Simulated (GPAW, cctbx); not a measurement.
## What do these deviations say about the bonding?

(NaCl)1(CaS)1, P4/mmm (no. 123), a = 4.0093 Å, b = 4.0093 Å, c = 5.7464 Å, α = 90.00°, β = 90.00°, γ = 90.00°.

| atom | mult. | x | y | z |
| --- | --- | --- | --- | --- |
| Ca1 | 1 | 1/2 | 1/2 | 1/2 |
| Cl1 | 1 | 1/2 | 1/2 | 0 |
| S1 | 1 | 0 | 0 | 1/2 |
| Na1 | 1 | 0 | 0 | 0 |

The cell is a (NaCl)1(CaS)1 superlattice along [001] of the rock-salt type, started at the mean lattice constant and relaxed freely, with no substrate.

Absolute values of the static structure factors of the conventional cell from DFT (PBE, GPAW) against free spherical atoms, in electrons:

```csv
hkl,d (Å),free atoms,crystal
001,5.746,6.83,7.11
100,4.009,8.20,8.12
101,3.288,1.40,1.75
002,2.873,48.38,48.84
110,2.835,48.14,48.51
111,2.542,5.15,5.19
102,2.335,6.65,6.76
112,2.018,41.34,41.31
200,2.005,41.20,41.13
003,1.915,4.59,4.66
```

**Question.** Which way does charge move, and which reflections show it best?

Project each element's phase sum on the total phase. |F| rises if density moves to atoms that scatter in phase and falls if it moves to atoms that scatter against it; the rule is for low angles, since changes of shape take over beyond. Where all elements are in phase the terms compete, and the compactness of the donor's and the acceptor's density matters too.

| hkl | Ca in phase | Cl in phase | S in phase | Na in phase | change (e) | (%) |
| --- | --- | --- | --- | --- | --- | --- |
| 001 | +1.0 | -1.0 | +1.0 | -1.0 | +0.28 | +4.2 |
| 100 | +1.0 | +1.0 | -1.0 | -1.0 | -0.08 | -1.0 |
| 101 | -1.0 | +1.0 | +1.0 | -1.0 | +0.35 | +25.3 |
| 002 | +1.0 | +1.0 | +1.0 | +1.0 | +0.45 | +0.9 |
| 110 | +1.0 | +1.0 | +1.0 | +1.0 | +0.37 | +0.8 |
| 111 | +1.0 | -1.0 | +1.0 | -1.0 | +0.04 | +0.8 |
| 102 | +1.0 | +1.0 | -1.0 | -1.0 | +0.12 | +1.8 |
| 112 | +1.0 | +1.0 | +1.0 | +1.0 | -0.03 | -0.1 |

Low-angle reflections that set elements apart and change by more than 0.05 e: 001, 100, 101 and 102 (111 hardly moves and tells little). The signs fit a gain of density on Cl and S and a loss on Ca and Na, apart from 102. The best witness is 101, +25.3 %, where S enters with +1.0. The real-space density agrees: Voronoi charges Ca +0.24, Cl -0.12, S -0.41, Na +0.28 e. The shortest bond, Ca–S, has Δρ = +0.04 e/Å³ at its midpoint.

Wall times of the underlying runs (NaCaSCl), on shared hosts:

| program | run | level | atoms | k-mesh | cutoff | hardware | wall time |
| --- | --- | --- | --- | --- | --- | --- | --- |
| GPAW | relaxation | PBE | 4 | 6×6×4 | 570 eV | 4 MPI ranks of Arm Neoverse V2 | 25 s |
| GPAW | SCF and density | PBE | 4 | 6×6×5 | 450 eV | 4 MPI ranks of Arm Neoverse V2 | 6.1 s |
| cctbx | structure factors | – | – | – | – | 1 thread of Arm Neoverse V2 | 0.21 s |

Each time is that of one step. Some steps read the files of earlier runs, which need not all be listed here.

[Outputs are excerpts: Python notices, other lines and further rows are left out; steps that failed or that the build refused (PBEsol, TPSS) are not shown.]

[Logs are printed without paths, hosts, clocks, repeated set-up lines and the standing remarks that a program may print on its own settings, such as how far it seeks lower states.]
